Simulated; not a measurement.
# Simulated STM of Ag(111)-(2x1)-In surface alloy, part 2 of 3

Wanted: filled- and empty-state images of Ag(111)-(2x1)-In surface alloy.

Plane-wave DFT, PBE-D3(BJ), built-in PAW (the session's first sound run).

So far, work function, upper face (eV): step 2 (relaxing the slab) 4.18.

**3. Band densities for the images**

This step: plane-wave DFT, PBE-D3(BJ), built-in PAW; Tersoff-Hamann images.

In the Tersoff-Hamann model the current follows the density of the states between the Fermi level and the bias, at the tip's place. That density is a faint tail, so the mesh is dense, empty bands are added and converged tightly, and narrow windows give the spectrum.

The input, input.yaml:

```yaml
crystal:
  lattice:
    - [5.7841334701, 0.0, 0.0]
    - [1.4460333675, 2.504603262, 0.0]
    - [0.0, 0.0, 24.384087803]
  atoms:
    - { symbol: Ag, position: [0.0, 0.0, 0.3485879836] }
    - { symbol: Ag, position: [0.5, 0.0, 0.3485879836] }
    - { symbol: Ag, position: [0.16666667, 0.33333333, 0.4454282928] }
    - { symbol: Ag, position: [0.66666667, 0.33333333, 0.4454282928] }
    - { symbol: Ag, position: [0.3332728901, 0.6680811013, 0.5417011357] }
    - { symbol: Ag, position: [0.8312188916, 0.6692221047, 0.5419839136] }
    - { symbol: Ag, position: [0.003629383, -0.0084248234, 0.6410731587] }
    - { symbol: In, position: [0.5039945192, -0.0087066895, 0.6495226627] }
kpoints:
  mp_grid: { grid: [12, 24, 1] }
hamiltonian:
  xc: pbe
  dispersion: d3bj
scf:
  occupations: { method: fermi_dirac, width: 0.05 }
  convergence: { dr2_threshold: 1.0e-09 }
  n_extra_bands: 18
efield:
  axis: 3
  dipole_correction: true
  ramp_position: 0.97
  ramp_width: 0.06
output:
  band_densities:
    - { e_range: [-0.1, 0] }
    - { e_range: [-0.5, 0] }
    - { e_range: [-1.0, 0] }
    - { e_range: [0, 0.1] }
    - { e_range: [0, 0.5] }
    - { e_range: [0, 1.0] }
    - { e_range: [-2.0, -1.8] }
    - { e_range: [-1.8, -1.6] }
    - { e_range: [-1.6, -1.4] }
    - { e_range: [-1.4, -1.2] }
    - { e_range: [-1.2, -1.0] }
    - { e_range: [-1.0, -0.8] }
    - { e_range: [-0.8, -0.6] }
    - { e_range: [-0.6, -0.4] }
    - { e_range: [-0.4, -0.2] }
    - { e_range: [-0.2, 0.0] }
    - { e_range: [0.0, 0.2] }
    - { e_range: [0.2, 0.4] }
    - { e_range: [0.4, 0.6] }
    - { e_range: [0.6, 0.8] }
    - { e_range: [0.8, 1.0] }
    - { e_range: [1.0, 1.2] }
    - { e_range: [1.2, 1.4] }
    - { e_range: [1.4, 1.6] }
    - { e_range: [1.6, 1.8] }
    - { e_range: [1.8, 2.0] }
  band_residual_tolerance: 0.0001
  dos: { projected: true, e_range: [-5, 4] }
  write_potential: true
  write_density: true
  volumetric_format: npy
```

On the command line:

```bash
$ dft run input.yaml --threads 4 --pin off --max-ram 6144MiB --backend cpu --events-out ev --progress --plain --runs-dir out
```

Numbers of over 12 decimals in the logs are rounded to 6 here.

Output:

```text
[...]
Crystal: 8 atoms, lattice volume = 353.251 Å³
Basis set: ecut = 420 eV, 6893 PW (Γ)
Bands: 91, of which v1, the nominal top of the filled ones, is band 73 counted from 1 (72 counted from 0)
Symmetry: 1 space group operations
[...]
k-points: 146 of 288 (time reversal used)
[...]
SCF iter   1: F=—  HF=-58734.152472 eV  |F-HF|=—  |Δ(HF+E_count)|=         —  Δρ=1.15e-3  dr2=3.36e-2  ethr=1.77e-3  p=0.027 e·Å  D=1.40e-2 V/Å  ΔV_dip=-0.34 eV  dr2_dipole=1.78e-2  V_vac-E_F(+/−)=4.09/4.43 eV  ⟨swp⟩=7.2  Hψ=55716  notcnv=0  defer=902
[...]
SCF iter  10: F=-58734.160577 eV  HF=-58734.160577 eV  |F-HF|=9.46e-11  |Δ(HF+E_count)|=  6.33e-10  Δρ=1.67e-7  dr2=1.43e-10  ethr=1.00e-12  p=0.020 e·Å  D=1.03e-2 V/Å  ΔV_dip=-0.25 eV  dr2_dipole=1.81e-11  V_vac-E_F(+/−)=4.19/4.44 eV  ⟨swp⟩=4.7  Hψ=31721  notcnv=0
SCF 1 converged in 10 iterations: F = -58734.160577 eV  dr2 = 1.43e-10
[...]
SCF converged after 10 iterations
Free energy (F): -58734.160577 eV
[...]
Internal energy: -58734.134951 eV  (E = F + TS)
E sigma→0 (E₀):  -58734.147764 eV
Entropy (-TS):   -0.025626 eV (-3.203 meV/atom)
Fermi energy:    4.111294 eV
Dipole field:    D = 0.010250 V/Å  (p = 0.020010 e·Å, saw-weighted, corrected)
Work function:   Φ+ = 4.1928 eV   Φ− = 4.4427 eV
[...]
--- Band table (eV; the first three rows and the last of 146) ---
  k-point 0: bands = [... 69 lower, 1.2335, 1.4299, 2.0228, 3.1198, 3.8610, 4.1189, 4.8324, 5.6038, ... 14 higher]
  k-point 1: bands = [... 69 lower, 1.2000, 1.3788, 2.1154, 3.0465, 3.9542, 4.1594, 4.8547, 5.7640, ... 14 higher]
  k-point 2: bands = [... 69 lower, 1.1075, 1.2742, 2.3482, 2.9242, 4.1238, 4.2345, 5.0454, 6.0806, ... 14 higher]
  k-point 145: bands = [... 69 lower, 2.9491, 3.9568, 3.9857, 5.2708, 5.2760, 7.1394, 7.3069, 8.6464, ... 14 higher]
--- Band densities, each state counted as filled ---
  window                                       electrons  max residual (eV)  cut levels
  e_range: [-0.1, 0]                            0.416667             2.8e-6           0
  e_range: [-0.5, 0]                            1.256944             2.9e-6           0
  e_range: [-1, 0]                              2.604167             2.9e-6           0
  e_range: [0, 0.1]                             0.270833             1.0e-5           0
  e_range: [0, 0.5]                             1.173611             5.0e-5           0
  e_range: [0, 1]                               2.500000             5.0e-5           0
  e_range: [-2, -1.8]                           0.326389             2.6e-6           0
  e_range: [-1.8, -1.6]                         0.465278             2.3e-6           0
  e_range: [-1.6, -1.4]                         0.458333             2.7e-6           0
  e_range: [-1.4, -1.2]                         0.361111             2.5e-6           0
  e_range: [-1.2, -1]                           0.326389             2.6e-6           0
  e_range: [-1, -0.8]                           0.750000             2.8e-6           0
  e_range: [-0.8, -0.6]                         0.375000             2.6e-6           0
  e_range: [-0.6, -0.4]                         0.388889             2.9e-6           0
  e_range: [-0.4, -0.2]                         0.388889             2.8e-6           0
  e_range: [-0.2, 0]                            0.701389             2.8e-6           0
  e_range: [0, 0.2]                             0.402778             4.0e-5           0
  e_range: [0.2, 0.4]                           0.576389             4.9e-5           0
  e_range: [0.4, 0.6]                           0.437500             5.0e-5           0
  e_range: [0.6, 0.8]                           0.631944             4.3e-5           0
  e_range: [0.8, 1]                             0.451389             4.4e-5           0
  e_range: [1, 1.2]                             0.402778             4.2e-5           0
  e_range: [1.2, 1.4]                           0.576389             4.3e-5           0
  e_range: [1.4, 1.6]                           0.354167             4.4e-5           0
  e_range: [1.6, 1.8]                           0.597222             4.5e-5           0
  e_range: [1.8, 2]                             0.562500             4.2e-5           0
```

It took 5.5 min on 4 threads of Arm Neoverse N1, shared host; peak memory 4.4 GiB.

Reading the cycles: dr2 is the Hartree energy of the density residual (eV), the measure of convergence; HF is the Harris–Foulkes estimate of the energy, which meets the free energy F at convergence.

This step gave:

```yaml
energy_at_zero_smearing: -58734.1478 eV
work_function_upper_face: 4.193 eV
work_function_lower_face: 4.443 eV
dipole_along_the_normal: 0.02001 e·Å
decay_constant_at_minus_0p1_v: 1.206 Å⁻¹
decay_constant_at_minus_0p5_v: 1.157 Å⁻¹
decay_constant_at_minus_1_v: 1.173 Å⁻¹
decay_constant_at_plus_0p1_v: 1.074 Å⁻¹
decay_constant_at_plus_0p5_v: 1.079 Å⁻¹
decay_constant_at_plus_1_v: 1.052 Å⁻¹
step_between_the_vacuum_levels: -0.2499 eV
```

Tip height over the top atom over a1 and a2. Constant current at the density 2.128e-06 e/Å^3, sample bias +0.1 V.

Ten even steps from '0' (4.35 Å) to '9' (4.61 Å):
```
00124578999998753210
00124578999998754210
00124578999998754210
00124568999998754210
00124568999998754210
00124568999998754210
00124568899998754210
00124568899988654210
00124578899988654210
00124578999988654210
00124578999987653210
00124578999987653210
00124578999987653210
00124578999987653210
00124578999987653210
00124578999988653210
00124578999998653210
00124578999998653210
00124578999998653210
00124578999998653210
```
Columns: a1 from 0 to 0.95; rows upwards: a2 from 0 to 0.95.

Tip height over the top atom over a1 and a2. Constant current at the density 9.510e-07 e/Å^3, sample bias -0.1 V.

Ten even steps from '0' (4.36 Å) to '9' (4.61 Å):
```
00124578999998653210
00124578999998653210
00124578999998653210
00124578999998653210
00124578999998653210
00124578999998653210
00124578999998653210
00124578999988653210
00124578999988653210
00124578999988653210
00124578999987653210
00124578999987653210
00123578999987653210
00123578999987653210
00123578999987653210
00124578999988653210
00124578999998653210
00124578999998653210
00124578999998653210
00124578999998653210
```
Columns: a1 from 0 to 0.95; rows upwards: a2 from 0 to 0.95.

Tip height over the top atom over a1 and a2. Constant current at the density 5.439e-06 e/Å^3, sample bias -0.5 V.

Values in Å, 12 rows by 16 columns, each cell a mean:
```
4.42 4.43 4.45 4.47 4.50 4.53 4.56 4.57 4.58 4.57 4.55 4.53 4.49 4.46 4.44 4.42
4.42 4.43 4.45 4.47 4.50 4.53 4.55 4.57 4.58 4.57 4.55 4.53 4.49 4.46 4.44 4.42
4.42 4.43 4.45 4.47 4.50 4.53 4.55 4.57 4.57 4.57 4.55 4.53 4.49 4.46 4.44 4.42
4.42 4.43 4.45 4.47 4.50 4.53 4.55 4.56 4.57 4.56 4.55 4.52 4.49 4.46 4.44 4.42
4.42 4.43 4.45 4.47 4.50 4.53 4.55 4.56 4.56 4.56 4.54 4.52 4.49 4.46 4.44 4.42
4.42 4.43 4.45 4.47 4.50 4.53 4.55 4.56 4.56 4.56 4.54 4.52 4.49 4.46 4.44 4.42
4.42 4.43 4.45 4.47 4.51 4.53 4.55 4.56 4.56 4.55 4.54 4.52 4.48 4.46 4.44 4.42
4.42 4.43 4.45 4.48 4.51 4.54 4.55 4.57 4.57 4.56 4.54 4.51 4.48 4.46 4.44 4.42
4.42 4.43 4.45 4.48 4.51 4.54 4.56 4.57 4.57 4.56 4.54 4.51 4.48 4.45 4.43 4.42
4.42 4.43 4.45 4.47 4.51 4.54 4.56 4.57 4.57 4.56 4.54 4.52 4.48 4.45 4.43 4.42
4.42 4.43 4.45 4.47 4.51 4.54 4.56 4.57 4.58 4.57 4.55 4.52 4.48 4.45 4.43 4.42
4.42 4.43 4.45 4.47 4.51 4.54 4.56 4.57 4.58 4.57 4.55 4.52 4.49 4.46 4.43 4.42
```
Columns: a1 from 0 to 0.95; rows upwards: a2 from 0 to 0.95.

Tip height over the top atom over a1 and a2. Constant current at the density 9.759e-06 e/Å^3, sample bias -1 V.

Values in Å, 12 rows by 16 columns, each cell a mean:
```
4.44 4.45 4.46 4.48 4.50 4.52 4.54 4.55 4.56 4.55 4.54 4.52 4.49 4.47 4.45 4.45
4.44 4.45 4.46 4.48 4.50 4.52 4.54 4.55 4.56 4.55 4.54 4.52 4.49 4.47 4.45 4.45
4.44 4.45 4.46 4.48 4.50 4.52 4.54 4.55 4.55 4.55 4.54 4.52 4.49 4.47 4.46 4.45
4.44 4.45 4.46 4.48 4.50 4.52 4.54 4.55 4.55 4.55 4.53 4.52 4.49 4.47 4.46 4.45
4.44 4.45 4.46 4.48 4.50 4.52 4.53 4.54 4.55 4.54 4.53 4.52 4.49 4.47 4.46 4.45
4.44 4.45 4.46 4.48 4.50 4.52 4.54 4.54 4.55 4.54 4.53 4.51 4.49 4.47 4.46 4.45
4.44 4.45 4.46 4.48 4.51 4.52 4.54 4.55 4.55 4.54 4.53 4.51 4.49 4.47 4.46 4.45
4.44 4.45 4.46 4.48 4.51 4.53 4.54 4.55 4.55 4.54 4.53 4.51 4.49 4.47 4.45 4.45
4.44 4.45 4.46 4.48 4.51 4.53 4.54 4.55 4.55 4.54 4.53 4.51 4.49 4.47 4.45 4.45
4.44 4.45 4.46 4.48 4.51 4.53 4.54 4.55 4.55 4.55 4.53 4.51 4.49 4.47 4.45 4.45
4.44 4.45 4.46 4.48 4.51 4.53 4.54 4.55 4.56 4.55 4.53 4.51 4.49 4.47 4.45 4.45
4.44 4.45 4.46 4.48 4.51 4.53 4.54 4.55 4.56 4.55 4.54 4.52 4.49 4.47 4.45 4.45
```
Columns: a1 from 0 to 0.95; rows upwards: a2 from 0 to 0.95.

Density over a1 and a2. Constant height 4.5 Å over the top atom, sample bias -1 V.

Ten even steps from '0' (0.85 × 1e-5 e/Å³) to '9' (1.12 × 1e-5 e/Å³):
```
00013467899987542100
00013467899987542100
00013457899987542100
00013457899987542100
00013457899987542100
00013457889987542100
00013457889887542100
00013457888886542100
00123457888876542100
00123457888876532100
00123467888876532100
00123467888876532100
00123467899876532100
00123467899876532100
00123467899876532100
00023467899976532100
00023467999986532100
00013467999986532100
00013467999987532100
00013467899987532100
```
Columns: a1 from 0 to 0.95; rows upwards: a2 from 0 to 0.95.

Table of local density of states 4 A over the top atom by energy, zero at the Fermi level; values in e/(Å³ eV):

```
energy (eV)  mean over the cell  over In (atom 8)  over Ag (atom 7)
      -1.90              1.6e-5            1.9e-5            1.3e-5
      -1.70              1.8e-5            1.9e-5            1.7e-5
      -1.50              2.4e-5            2.9e-5            2.1e-5
      -1.30              1.7e-5            1.6e-5            1.9e-5
      -1.10              2.7e-5            3.5e-5            2.0e-5
      -0.90              3.4e-5            4.2e-5            2.7e-5
      -0.70              2.3e-5            2.1e-5            2.6e-5
      -0.50              2.9e-5            3.5e-5            2.4e-5
      -0.30              3.9e-5            4.9e-5            3.2e-5
      -0.10              3.5e-5            4.3e-5            2.8e-5
      -0.05              3.2e-5            4.3e-5            2.3e-5
       0.05              6.3e-5            8.5e-5            4.4e-5
       0.10              4.9e-5            6.5e-5            3.5e-5
       0.30              5.8e-5            6.3e-5            5.6e-5
       0.50              4.6e-5            5.4e-5            4.1e-5
       0.70              6.6e-5            8.0e-5            5.7e-5
       0.90              6.7e-5            9.1e-5            4.8e-5
       1.10              6.9e-5            1.0e-4            4.1e-5
       1.30              9.4e-5            1.1e-4            9.2e-5
       1.50              8.9e-5            1.1e-4            8.3e-5
       1.70              1.1e-4            1.5e-4            8.3e-5
       1.90              1.4e-4            1.7e-4            1.2e-4
```

States from -0.1 to 0 eV. Planar mean of the window's density against height over the top atom:

```
height over the top atom (Å)  planar mean of the window's density (e/Å³)
                        1.50                                      1.0e-3
                        1.75                                      6.0e-4
                        2.00                                      3.5e-4
                        2.25                                      2.0e-4
                        2.50                                      1.1e-4
                        2.75                                      6.3e-5
                        3.00                                      3.5e-5
                        3.25                                      1.9e-5
                        3.50                                      1.1e-5
                        3.75                                      5.8e-6
                        4.00                                      3.2e-6
                        4.25                                      1.7e-6
                        4.50                                      9.5e-7
                        4.75                                      5.2e-7
                        5.00                                      2.8e-7
                        5.25                                      1.5e-7
                        5.50                                      8.2e-8
                        5.75                                      4.5e-8
                        6.00                                      2.4e-8
                        6.25                                      1.3e-8
                        6.50                                      7.1e-9
                        6.75                                      3.8e-9
                        7.00                                      2.0e-9
```

Projected DOS per atom over height of the atomic layer and energy from the Fermi level. Layers: Ag2 Ag2 Ag2 InAg from below.

Ten even steps from '_' (0.05 states/eV) to '@' (4.03 states/eV), each cell a mean:
```
________
________
________
________
________
________
________
________
________
________
________
________
______..
________
________
________
--::..__
@@@@**..
@@**##::
@@++%%++
@@##%%**
**##%%**
```
Columns: height of the atomic layer (Å) from 8.5 to 15.7; rows upwards: energy from the Fermi level (eV) from -4.97 to 3.92.

Band density in the ca plane at fractional y = 0.000, with atoms of Ag and In within 0.2 Å of it.

Ten steps, logarithmic in the rise over the least value, from '0' (0.00 × 1e-2 Å⁻³) to '9' (2.03 × 1e-2 Å⁻³), each cell a mean:
```
56885345555555555443589754321000000000000000
55764455666555555444456544321000000000000000
55555555666555555444444454321000000000000000
55555555665555555544556655432100000000000000
55655555555555555555566666532100000000000000
55764455555555555555555566542100000000000000
56886455555555555555546656643100000000000000
67996455555555555555546656643100000000000000
55875455666555555555545556542100000000000000
56665555666555555555555666532100000000000000
55555555666555565555556665432100000000000000
55555555565555555544555554321100000000000000
55665555555555455544455444321000000000000000
56874455555554455444478654321000000000000000
57996345555555555443589755321000000000000000
```
Columns run along c (16.0 Å, from fractional 0.32 to 0.97 of the cell), rows up along a (5.8 Å). Atoms in or near the plane, at fractional coordinates: Ag at (0.35, 0.00), Ag at (0.35, 0.50), Ag at (0.64, 0.00), In at (0.65, 0.50).

Band density in the ca plane at fractional y = 0.000, with atoms of Ag and In within 0.2 Å of it.

Ten steps, logarithmic in the rise over the least value, from '0' (0.000 Å⁻³) to '9' (0.054 Å⁻³), each cell a mean:
```
67986445555555555543689865432100000000000000
66765555555555555544466655432100000000000000
56655555555555555554444555432100000000000000
66655555565555555555555665432100000000000000
66655555555555555555566666543110000000000000
66765455555555555556555567643210000000000000
67986445555555555666556667653210000000000000
77997445555555555666556667653210000000000000
66875445555555555665545566653210000000000000
66655555555555556655555666543210000000000000
66655555565555566555555665532110000000000000
56655555665555555555455555432100000000000000
56665555555555555554455555432100000000000000
66875455555555555544578765432100000000000000
67997445555555555543699866432100000000000000
```
Columns run along c (16.0 Å, from fractional 0.32 to 0.97 of the cell), rows up along a (5.8 Å). Atoms in or near the plane, at fractional coordinates: Ag at (0.35, 0.00), Ag at (0.35, 0.50), Ag at (0.64, 0.00), In at (0.65, 0.50).

[end of part 2 of 3]

[Logs are printed without paths, hosts, clocks, repeated set-up lines and the standing remarks that a program may print on its own settings, such as how far it seeks lower states.]

[Hosts, paths, dates, database ids (printed as entryN), source tags and the programs' standing remarks are cut or masked in the printed files.]
